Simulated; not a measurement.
# The stack of 2H-WS2 under Nb2CCl2 MXene, upper layer turned by 180° under a gate, part 2 of 3

How does the stack of 2H-WS2 under Nb2CCl2 MXene, upper layer turned by 180° take up charge from its gate?

Plane-wave DFT, PBE-D3(BJ), built-in PAW (the session's first sound run).

So far. Step 2 (Relaxing the slab): The lattice constant a goes from 3.165 to 3.236 Å.

## (3) Gated layer, added electrons 0, start network

The slab is cut off from its images along the normal. A charged sheet stands for each gate, the layer takes the opposite charge, and a barrier ahead of the sheet keeps electrons from leaking to it. The uncharged case sets the zero; a dense mesh is needed because few carriers fill a small part of the zone.

The cell differs from the one that the last finished run ended in (c 55.830 → 54.346 Å).

input.yaml

```yaml
crystal:
  lattice:
    - [3.2362421961, 0.0, 0.0]
    - [-1.6181210981, 2.8026679547, 0.0]
    - [0.0, 0.0, 54.3464854762]
  atoms:
    - { symbol: S, position: [0.3333333333, 0.6666666667, 0.3900896224] }
    - { symbol: W, position: [0.0, 0.0, 0.4185955323] }
    - { symbol: S, position: [0.3333333333, 0.6666666667, 0.4470509767] }
    - { symbol: Cl, position: [0.0, 0.0, 0.5026064449] }
    - { symbol: Nb, position: [0.6666666667, 0.3333333333, 0.5358911694] }
    - { symbol: C, position: [0.3333333333, 0.6666666667, 0.5561875802] }
    - { symbol: Nb, position: [0.0, 0.0, 0.576408954] }
    - { symbol: Cl, position: [0.6666666667, 0.3333333333, 0.6099103776] }
  periodic: [true, true, false]
  symmetry: { detect: true }
kpoints:
  mp_grid: { grid: [42, 42, 1] }
  band_path:
    path: [[0, 0, 0], [0.5, 0, 0], [0.33333333, 0.33333333, 0], [0, 0, 0]]
    npoints: 16
hamiltonian:
  xc: pbe
  dispersion: d3bj
scf:
  occupations: { method: fermi_dirac, width: 0.05 }
  convergence: { dr2_threshold: 1.0e-10 }
output:
  forces: true
  eigenvalues: true
  dos: { projected: true, e_range: [-3, 3], de: 0.01 }
  write_potential: true
  write_density: true
  volumetric_format: npy
  elf: true
external_charges:
  - { charge: 0, barrier: 10, axis: 3, height: 36.646, sigma: 0.25 }
```

The run is started by

```bash
> dft run input.yaml --threads 4 --pin off --max-ram 12288MiB --backend cpu --events-out ev --progress --plain --runs-dir out
```

Numbers of over 12 decimals in the logs are rounded to 6 here.

Log:

```text
[...]
Crystal: 8 atoms, lattice volume = 492.929 Å³
Basis set: ecut = 420 eV, 9805 PW (Γ), exchange–correlation on 48×48×750 points (8 copies of the dense FFT grid, shifted against one another)
Bands: 43, of which v1, the nominal top of the filled ones, is band 35 counted from 1 (34 counted from 0)
Symmetry: 6 space group operations
[...]
k-points: 169 of 1764 (time reversal used)
[...]
SCF iter   1: F=—  HF=-23713.797109 eV  |F-HF|=—  |Δ(HF+E_count)|=         —  Δρ=3.81e-3  dr2=5.92e-1  ethr=1.77e-3  ⟨swp⟩=13.9  Hψ=54001  notcnv=0  defer=28
[...]
SCF iter  16: F=-23713.730505 eV  HF=-23713.730505 eV  |F-HF|=9.09e-11  |Δ(HF+E_count)|=  2.76e-10  Δρ=1.67e-8  dr2=3.86e-12  ethr=1.00e-12  ⟨swp⟩=21.2  Hψ=65790  notcnv=0
SCF 1 converged in 16 iterations: F = -23713.730505 eV  dr2 = 3.86e-12
[...]
NSCF: frozen V_eff on 49 k-points
[...]
SCF converged after 16 iterations
Free energy (F): -23713.730505 eV
[...]
Internal energy: -23713.720419 eV  (E = F + TS)
E sigma→0 (E₀):  -23713.725462 eV
Entropy (-TS):   -0.010086 eV (-1.261 meV/atom)
Fermi energy:    -4.178327 eV
[...]
--- Forces (eV/Å), atoms and charges each counted from 1 ---
  atom   1  S      0.00000000    -0.00000000    -0.00017656
  atom   2  W     -0.00000000     0.00000000    -0.00051859
  atom   3  S      0.00000000     0.00000000     0.00081752
  atom   4  Cl    -0.00000000    -0.00000000    -0.00172978
  atom   5  Nb     0.00000000    -0.00000000    -0.01862225
  atom   6  C      0.00000000     0.00000000    -0.00021449
  atom   7  Nb    -0.00000000    -0.00000000     0.01857278
  atom   8  Cl     0.00000000     0.00000000    -0.00052951
  external charge   1     0.00000000     0.00000000     0.00240197
  max |Σ_I F_I| component, the external charges' with the atoms': 1.10e-6 eV/Å
--- Band table (eV; the first three rows and the last of 169) ---
  k-point 0: bands = [... 31 lower, -7.3058, -5.8049, -5.8049, -5.4597, -4.9177, -3.2911, -3.2911, -2.9231, ... 4 higher]
  k-point 1: bands = [... 31 lower, -7.2703, -5.8112, -5.7881, -5.4672, -4.9131, -3.3138, -3.2896, -2.9332, ... 4 higher]
  k-point 2: bands = [... 31 lower, -7.1535, -5.8347, -5.7396, -5.4902, -4.8984, -3.3707, -3.2848, -2.9597, ... 4 higher]
  k-point 168: bands = [... 31 lower, -7.9192, -5.7132, -5.0930, -4.6453, -4.6437, -4.1063, -2.7344, -2.3493, ... 4 higher]
```

It took 4.2 min on 4 threads of Arm Neoverse V1, shared host; peak memory 2.6 GiB.

Numbers from this step:

* energy at zero smearing: -23713.7255 eV
* potential beyond the upper barrier and gate, less the barrier, from the Fermi level: 4.072 eV

Running mean over a fixed 2.8 Å (it still follows the layers) of the planar mean; beyond a gate it holds the 10 eV model barrier. Table of electron's electrostatic potential energy less the Fermi level by z:

```csv
z (Å),electron's electrostatic potential energy less the Fermi level (eV)
4,4.28
5,4.28
6,4.28
7,4.28
8,4.28
9,4.28
10,4.28
11,4.28
12,4.28
13,4.28
14,4.28
15,4.28
16,4.28
17,4.28
18,4.27
19,3.86
20,0.116
21,-4.98
22,-11.5
23,-11.9
24,-8.80
25,-2.52
26,-1.11
27,-3.35
28,-10.0
29,-12.0
30,-15.1
31,-13.0
32,-11.6
33,-5.84
34,-1.41
35,3.10
36,6.69
37,10.4
38,13.7
39,14.1
40,14.1
41,14.1
42,14.1
43,14.1
44,14.1
45,14.1
46,14.1
47,14.1
48,14.1
49,14.1
50,14.1
```

The density of states has structure finer than the step of the table below, so its rows give means over 0.1 eV, whole bins alone (the curve runs from -3 to 1.12 eV). Peaks (eV: height): -2.76: 4.75, -2.37: 6.96, -1.38: 3.59, 0.64: 8.01, 0.89: 12.2.

The density of states by energy, zero at the Fermi level; means over each step:

energy (eV), density of states (states/eV a cell) and a bar from the least value:
```
     -2.9        2.6 ######
     -2.8        3.4 #########
     -2.7        2.6 ######
     -2.6        1.9 ###
     -2.5        2.9 #######
     -2.4        4.8 ##############
     -2.3        4.4 ############
     -2.2        3.9 ###########
     -2.1        3.1 ########
     -2.0        2.6 ######
     -1.9        2.1 ####
     -1.8        1.9 ###
     -1.7        1.7 ###
     -1.6        1.4 #
     -1.5        1.2 #
     -1.4        2.0 ####
     -1.3        2.4 #####
     -1.2        1.5 ##
     -1.1        1.3 #
     -1.0        1.2 #
     -0.9        1.1 
     -0.8        1.0 
     -0.7        1.6 ##
     -0.6        1.7 ##
     -0.5        1.5 ##
     -0.4        1.4 #
     -0.3        1.3 #
     -0.2        1.3 #
     -0.1        1.2 #
      0.0        1.2 #
      0.1        1.3 #
      0.2        1.4 ##
      0.3        1.5 ##
      0.4        1.7 ###
      0.5        3.3 ########
      0.6        5.5 #################
      0.7        4.2 ############
      0.8        5.9 ##################
      0.9        9.2 ##############################
      1.0        8.1 ##########################
```

Projected DOS per atom over height of the atomic layer and energy from the Fermi level. Layers: S W S Cl Nb C Nb Cl from below.

Values in states/eV, 22 rows by 8 columns, each cell a mean:
```
0.99 3.49 0.66 0.22 1.51 0.11 1.49 0.21
0.65 2.48 0.55 0.28 1.69 0.10 1.66 0.28
0.28 1.24 0.31 0.18 1.06 0.09 1.18 0.21
0.08 0.54 0.11 0.16 0.91 0.08 0.90 0.16
0.02 0.28 0.02 0.07 0.48 0.05 0.46 0.07
0.01 0.16 0.01 0.07 0.47 0.05 0.46 0.07
0.00 0.01 0.00 0.07 0.48 0.05 0.49 0.08
0.00 0.01 0.00 0.08 0.52 0.05 0.53 0.08
0.00 0.01 0.00 0.09 0.59 0.05 0.60 0.09
0.00 0.01 0.00 0.09 0.68 0.05 0.67 0.09
0.00 0.00 0.00 0.07 0.42 0.04 0.43 0.07
0.00 0.00 0.00 0.08 0.50 0.03 0.50 0.08
0.01 0.04 0.01 0.10 0.67 0.04 0.67 0.11
0.07 0.30 0.09 0.07 0.66 0.03 0.65 0.07
0.09 0.51 0.10 0.03 0.28 0.03 0.28 0.03
0.12 0.72 0.13 0.06 0.34 0.05 0.34 0.06
0.18 1.03 0.19 0.08 0.37 0.07 0.37 0.08
0.30 1.45 0.30 0.13 0.54 0.12 0.54 0.13
0.48 2.31 0.45 0.11 0.47 0.10 0.46 0.11
0.22 1.05 0.19 0.10 0.39 0.09 0.39 0.10
0.84 0.10 0.80 0.11 0.36 0.09 0.36 0.09
0.86 0.10 0.84 0.10 0.33 0.08 0.32 0.09
```
Columns: height of the atomic layer (Å) from 21.2 to 33.1 (not evenly spaced); rows upwards: energy from the Fermi level (eV) from -2.98 to 1.12.

Electronic bands along the path, in eV, zero at the Fermi level:

```csv
point,band 32,band 33,band 34,band 35,band 36,band 37,band 38,band 39
Γ,-3.13,-1.63,-1.63,-1.28,-0.74,0.89,0.89,1.26
halfway,-3.03,-2.78,-2.26,-0.41,-0.29,0.59,0.96,1.02
M,-3.46,-2.93,-2.38,1.12,1.29,1.34,1.57,1.82
halfway,-3.51,-2.45,-1.97,0.22,0.78,0.85,1.42,1.84
K,-3.74,-1.53,-0.91,-0.47,-0.47,0.07,1.44,1.83
halfway,-2.82,-2.34,-2.17,-1.38,0.42,0.66,1.02,1.12
Γ,-3.13,-1.63,-1.63,-1.28,-0.74,0.89,0.89,1.26
```

Valence density in the ca plane at fractional y = 1.000, with atoms of W and Cl and Nb within 0.2 Å of it. It is the smooth field of the valence electrons, not physical close to the nuclei.

Ten even steps from '0' (0.0 e/Å³) to '9' (4.9 e/Å³), each cell a mean:
```
00000000000279961000000023232000000389830000
00000000000124420000000012221000000134310000
00000000000000000000000000000000000000000000
00000000011000000110000000000011111000000110
00000000001000000100000000000001111000000010
00000000000012210000000001110000000112100000
00000000000148841000000012331000000258620000
00000000000289972000000022022000000499940000
```
Columns run along c (16.0 Å, from fractional 0.33 to 0.62 of the cell), rows up along a (3.2 Å). Atoms in or near the plane, at fractional coordinates: W at (0.42, 0.00), Cl at (0.50, 0.00), Nb at (0.58, 0.00).

ELF in the ca plane at fractional y = 1.000, with atoms of W and Cl and Nb within 0.2 Å of it. It is the smooth field of the valence electrons, not physical close to the nuclei.

Values, 5 rows by 16 columns, each cell a mean:
```
0.43 0.55 0.30 0.12 0.39 0.79 0.73 0.20 0.26 0.59 0.52 0.16 0.07 0.01 0.00 0.00
0.42 0.29 0.59 0.50 0.14 0.61 0.43 0.18 0.38 0.33 0.23 0.64 0.48 0.06 0.00 0.00
0.55 0.34 0.71 0.68 0.07 0.15 0.14 0.29 0.43 0.42 0.27 0.78 0.65 0.12 0.00 0.00
0.37 0.38 0.49 0.37 0.21 0.78 0.58 0.16 0.34 0.39 0.29 0.50 0.34 0.04 0.00 0.00
0.47 0.48 0.28 0.07 0.43 0.71 0.71 0.23 0.25 0.57 0.55 0.09 0.03 0.00 0.00 0.00
```
Columns run along c (16.0 Å, from fractional 0.40 to 0.69 of the cell), rows up along a (3.2 Å). Atoms in or near the plane, at fractional coordinates: W at (0.42, 0.00), Cl at (0.50, 0.00), Nb at (0.58, 0.00).

Electrostatic potential energy in the ca plane at fractional y = 1.000, with atoms of W and Cl and Nb within 0.2 Å of it. With pseudopotentials it is smooth inside the atoms' cores, unlike the true potential.

Ten even steps from '0' (-58 eV) to '9' (0 eV), each cell a mean:
```
99999999999999999999974000279999998300278999
99999999999999999999986312689999999744788888
99999999999999999998888777888899999988888778
99999999999999999998788888887889999999987667
99999999999999999998888888888899999999987667
99999999999999999999887655788999999877888888
99999999999999999999985100479999998522588889
99999999999999999999973000169999997200279999
```
Columns run along c (16.0 Å, from fractional 0.26 to 0.55 of the cell; values clipped at the 3rd and 97th percentile), rows up along a (3.2 Å). Atoms in or near the plane, at fractional coordinates: W at (0.42, 0.00), Cl at (0.50, 0.00).

There is no gap.

## (4) Gated layer, added electrons 1×10¹³ per cm², start atoms

Edit input.yaml of step 3 so:

```diff
@@ -16,7 +16,5 @@
   symmetry: { detect: true }
+total_charge: -0.00907
 kpoints:
   mp_grid: { grid: [42, 42, 1] }
-  band_path:
-    path: [[0, 0, 0], [0.5, 0, 0], [0.33333333, 0.33333333, 0], [0, 0, 0]]
-    npoints: 16
 hamiltonian:
@@ -30,3 +28,2 @@
   eigenvalues: true
-  dos: { projected: true, e_range: [-3, 3], de: 0.01 }
   write_potential: true
@@ -34,4 +31,4 @@
   volumetric_format: npy
-  elf: true
 external_charges:
   - { charge: 0, barrier: 10, axis: 3, height: 36.646, sigma: 0.25 }
+  - { charge: 0.00907, axis: 3, height: 38.146, sigma: 0.5 }
```

Log:

```text
[...]
Crystal: 8 atoms, lattice volume = 492.929 Å³
Basis set: ecut = 420 eV, 9805 PW (Γ), exchange–correlation on 48×48×750 points (8 copies of the dense FFT grid, shifted against one another)
Bands: 44, of which v1, the nominal top of the filled ones, is band 35 counted from 1 (34 counted from 0)
Symmetry: 6 space group operations
[...]
k-points: 169 of 1764 (time reversal used)
[...]
SCF iter   1: F=—  HF=-23719.988611 eV  |F-HF|=—  |Δ(HF+E_count)|=         —  Δρ=5.27e-2  dr2=2.49e1  ethr=3.10e-3  ⟨swp⟩=14.9  Hψ=54950  notcnv=0
[...]
SCF iter  18: F=-23713.764171 eV  HF=-23713.764171 eV  |F-HF|=4.40e-10  |Δ(HF+E_count)|=   1.18e-9  Δρ=6.41e-8  dr2=2.78e-11  ethr=1.00e-12  ⟨swp⟩=23.3  Hψ=72324  notcnv=0
SCF 1 converged in 18 iterations: F = -23713.764171 eV  dr2 = 2.78e-11
[...]
SCF converged after 18 iterations
Free energy (F): -23713.764171 eV
[...]
Internal energy: -23713.754072 eV  (E = F + TS)
E sigma→0 (E₀):  -23713.759121 eV
Entropy (-TS):   -0.010099 eV (-1.262 meV/atom)
Fermi energy:    -3.791878 eV
[...]
--- Forces (eV/Å), atoms and charges each counted from 1 ---
  atom   1  S      0.00000000     0.00000000     0.00000997
  atom   2  W     -0.00000000     0.00000000    -0.00042884
  atom   3  S      0.00000000    -0.00000000     0.00056888
  atom   4  Cl    -0.00000000     0.00000000    -0.00088445
  atom   5  Nb     0.00000000     0.00000000    -0.01023709
  atom   6  C      0.00000000     0.00000000     0.00366837
  atom   7  Nb    -0.00000000     0.00000000    -0.02929867
  atom   8  Cl     0.00000000     0.00000000     0.03469559
  external charge   1     0.00000000     0.00000000     0.00272656
  external charge   2     0.00000000     0.00000000    -0.00082043
  max |Σ_I F_I| component, the external charges' with the atoms': 1.24e-7 eV/Å
--- Band table (eV; the first three rows and the last of 169) ---
  k-point 0: bands = [... 31 lower, -6.9378, -5.4227, -5.4227, -5.0759, -4.5379, -2.9121, -2.9121, -2.5390, ... 5 higher]
  k-point 1: bands = [... 31 lower, -6.8877, -5.4291, -5.4059, -5.0834, -4.5332, -2.9349, -2.9106, -2.5491, ... 5 higher]
  k-point 2: bands = [... 31 lower, -6.7699, -5.4529, -5.3576, -5.1063, -4.5188, -2.9922, -2.9058, -2.5757, ... 5 higher]
  k-point 168: bands = [... 31 lower, -7.5353, -5.3291, -4.7154, -4.2680, -4.2614, -3.7221, -2.3593, -1.9695, ... 5 higher]
```

It took 4.2 min on 4 threads; peak memory 2.6 GiB; 17 min of CPU time.

Numbers from this step:

| Property | Result |
| --- | --- |
| energy at zero smearing | -23713.7591 eV |
| potential beyond the upper barrier and gate, less the barrier, from the Fermi level | 3.301 eV |

Against the uncharged case this takes +0.77 V.

## (5) Gated layer, added electrons -1×10¹³ per cm², start atoms

Edit input.yaml of step 4 so:

```diff
@@ -16,3 +16,3 @@
   symmetry: { detect: true }
-total_charge: -0.00907
+total_charge: 0.00907
 kpoints:
@@ -33,2 +33,2 @@
   - { charge: 0, barrier: 10, axis: 3, height: 36.646, sigma: 0.25 }
-  - { charge: 0.00907, axis: 3, height: 38.146, sigma: 0.5 }
+  - { charge: -0.00907, axis: 3, height: 38.146, sigma: 0.5 }
```

Log:

```text
[...]
Crystal: 8 atoms, lattice volume = 492.929 Å³
Basis set: ecut = 420 eV, 9805 PW (Γ), exchange–correlation on 48×48×750 points (8 copies of the dense FFT grid, shifted against one another)
Bands: 43, of which v1, the nominal top of the filled ones, is band 35 counted from 1 (34 counted from 0)
Symmetry: 6 space group operations
[...]
k-points: 169 of 1764 (time reversal used)
[...]
--- Band table (eV; the first three rows and the last of 169) ---
  k-point 0: bands = [... 31 lower, -7.6747, -6.1887, -6.1887, -5.8451, -5.2991, -3.6716, -3.6716, -3.3087, ... 4 higher]
  k-point 1: bands = [... 31 lower, -7.6539, -6.1949, -6.1718, -5.8526, -5.2944, -3.6941, -3.6700, -3.3188, ... 4 higher]
  k-point 2: bands = [... 31 lower, -7.5387, -6.2180, -6.1231, -5.8756, -5.2796, -3.7507, -3.6652, -3.3453, ... 4 higher]
  k-point 168: bands = [... 31 lower, -8.3047, -6.0988, -5.4720, -5.0274, -5.0241, -4.4919, -3.1109, -2.7307, ... 4 higher]
[key lines of the parts left out:]
SCF converged after 18 iterations
Free energy (F): -23713.690300 eV
Fermi energy:    -4.566343 eV
```

Wall time 4.2 min (4 threads); peak memory 2.6 GiB.

Against the uncharged case this takes -0.77 V.

## (6) Gated layer, added electrons 3×10¹³ per cm², start atoms

Edit input.yaml of step 5 so:

```diff
@@ -16,3 +16,3 @@
   symmetry: { detect: true }
-total_charge: 0.00907
+total_charge: -0.02721
 kpoints:
@@ -33,2 +33,2 @@
   - { charge: 0, barrier: 10, axis: 3, height: 36.646, sigma: 0.25 }
-  - { charge: -0.00907, axis: 3, height: 38.146, sigma: 0.5 }
+  - { charge: 0.02721, axis: 3, height: 38.146, sigma: 0.5 }
```

Log:

```text
[...]
Crystal: 8 atoms, lattice volume = 492.929 Å³
Basis set: ecut = 420 eV, 9805 PW (Γ), exchange–correlation on 48×48×750 points (8 copies of the dense FFT grid, shifted against one another)
Bands: 44, of which v1, the nominal top of the filled ones, is band 35 counted from 1 (34 counted from 0)
Symmetry: 6 space group operations
[...]
k-points: 169 of 1764 (time reversal used)
[...]
--- Band table (eV; the first three rows and the last of 169) ---
  k-point 0: bands = [... 31 lower, -6.2052, -4.6632, -4.6632, -4.3135, -3.7833, -2.1591, -2.1591, -1.7762, ... 5 higher]
  k-point 1: bands = [... 31 lower, -6.1270, -4.6699, -4.6466, -4.3210, -3.7788, -2.1823, -2.1576, -1.7863, ... 5 higher]
  k-point 2: bands = [... 31 lower, -6.0078, -4.6943, -4.5987, -4.3439, -3.7647, -2.2405, -2.1528, -1.8129, ... 5 higher]
  k-point 168: bands = [... 31 lower, -6.7727, -4.5662, -3.9655, -3.5183, -3.5020, -2.9592, -1.6144, -1.2152, ... 5 higher]
[key lines of the parts left out:]
SCF converged after 17 iterations
Free energy (F): -23713.812003 eV
Fermi energy:    -3.024334 eV
```

Wall time 4 min (4 threads); peak memory 2.6 GiB.

Against the uncharged case this takes +2.30 V.

## (7) Gated layer, added electrons -3×10¹³ per cm², start atoms

Edit input.yaml of step 6 so:

```diff
@@ -16,3 +16,3 @@
   symmetry: { detect: true }
-total_charge: -0.02721
+total_charge: 0.02721
 kpoints:
@@ -33,2 +33,2 @@
   - { charge: 0, barrier: 10, axis: 3, height: 36.646, sigma: 0.25 }
-  - { charge: 0.02721, axis: 3, height: 38.146, sigma: 0.5 }
+  - { charge: -0.02721, axis: 3, height: 38.146, sigma: 0.5 }
```

Log:

```text
[...]
Crystal: 8 atoms, lattice volume = 492.929 Å³
Basis set: ecut = 420 eV, 9805 PW (Γ), exchange–correlation on 48×48×750 points (8 copies of the dense FFT grid, shifted against one another)
Bands: 43, of which v1, the nominal top of the filled ones, is band 35 counted from 1 (34 counted from 0)
Symmetry: 6 space group operations
[...]
k-points: 169 of 1764 (time reversal used)
[...]
--- Band table (eV; the first three rows and the last of 169) ---
  k-point 0: bands = [... 31 lower, -8.4151, -6.9602, -6.9602, -6.6201, -6.0659, -4.4364, -4.4364, -4.0840, ... 4 higher]
  k-point 1: bands = [... 31 lower, -8.4218, -6.9661, -6.9431, -6.6275, -6.0611, -4.4587, -4.4348, -4.0941, ... 4 higher]
  k-point 2: bands = [... 31 lower, -8.3130, -6.9886, -6.8939, -6.6506, -6.0461, -4.5146, -4.4300, -4.1207, ... 4 higher]
  k-point 168: bands = [... 31 lower, -9.0798, -6.8743, -6.2341, -5.7990, -5.7857, -5.2674, -3.8682, -3.4978, ... 4 higher]
[key lines of the parts left out:]
SCF converged after 17 iterations
Free energy (F): -23713.590162 eV
Fermi energy:    -5.346548 eV
```

It took 4.1 min on 4 threads; peak memory 2.6 GiB; 16 min of CPU time.

Against the uncharged case this takes -2.33 V.

## (8) Gated layer, added electrons 10×10¹³ per cm²

Edit input.yaml of step 7 so:

```diff
@@ -16,5 +16,8 @@
   symmetry: { detect: true }
-total_charge: 0.02721
+total_charge: -0.090701
 kpoints:
   mp_grid: { grid: [42, 42, 1] }
+  band_path:
+    path: [[0, 0, 0], [0.5, 0, 0], [0.33333333, 0.33333333, 0], [0, 0, 0]]
+    npoints: 16
 hamiltonian:
@@ -28,2 +31,3 @@
   eigenvalues: true
+  dos: { projected: true, e_range: [-3, 3], de: 0.01 }
   write_potential: true
@@ -31,4 +35,5 @@
   volumetric_format: npy
+  elf: true
 external_charges:
   - { charge: 0, barrier: 10, axis: 3, height: 36.646, sigma: 0.25 }
-  - { charge: -0.02721, axis: 3, height: 38.146, sigma: 0.5 }
+  - { charge: 0.090701, axis: 3, height: 38.146, sigma: 0.5 }
```

Log:

```text
[...]
Crystal: 8 atoms, lattice volume = 492.929 Å³
Basis set: ecut = 420 eV, 9805 PW (Γ), exchange–correlation on 48×48×750 points (8 copies of the dense FFT grid, shifted against one another)
Bands: 44, of which v1, the nominal top of the filled ones, is band 35 counted from 1 (34 counted from 0)
Symmetry: 6 space group operations
[...]
k-points: 169 of 1764 (time reversal used)
[...]
--- Band table (eV; the first three rows and the last of 169) ---
  k-point 0: bands = [... 31 lower, -3.6713, -2.0883, -2.0883, -1.7318, -1.2274, 0.3948, 0.3948, 0.8070, ... 5 higher]
  k-point 1: bands = [... 31 lower, -3.5474, -2.0958, -2.0722, -1.7392, -1.2233, 0.3687, 0.3963, 0.7969, ... 5 higher]
  k-point 2: bands = [... 31 lower, -3.4266, -2.1220, -2.0256, -1.7619, -1.2104, 0.3035, 0.4010, 0.7704, ... 5 higher]
  k-point 168: bands = [... 31 lower, -4.1903, -1.9827, -1.4231, -0.9757, -0.9282, -0.3753, 0.9095, 1.3391, ... 5 higher]
[key lines of the parts left out:]
SCF converged after 17 iterations
Free energy (F): -23713.779131 eV
Fermi energy:    -0.425070 eV
```

Run time: 4.5 min. Hardware: 4 threads; peak memory 2.6 GiB; 18 min of CPU time.

Against the uncharged case this takes +7.48 V.

(Part 2 of 3 ends here.)

[Logs are printed without paths, hosts, clocks, repeated set-up lines and the standing remarks that a program may print on its own settings, such as how far it seeks lower states.]

[Hosts, paths, dates, database ids (printed as entryN), source tags and the programs' standing remarks are cut or masked in the printed files.]

[Maps of the electrostatic potential energy from the program leave out the sawtooth potential of an applied field or a dipole correction, so their vacuum need not be flat; planar profiles and work functions include it.]
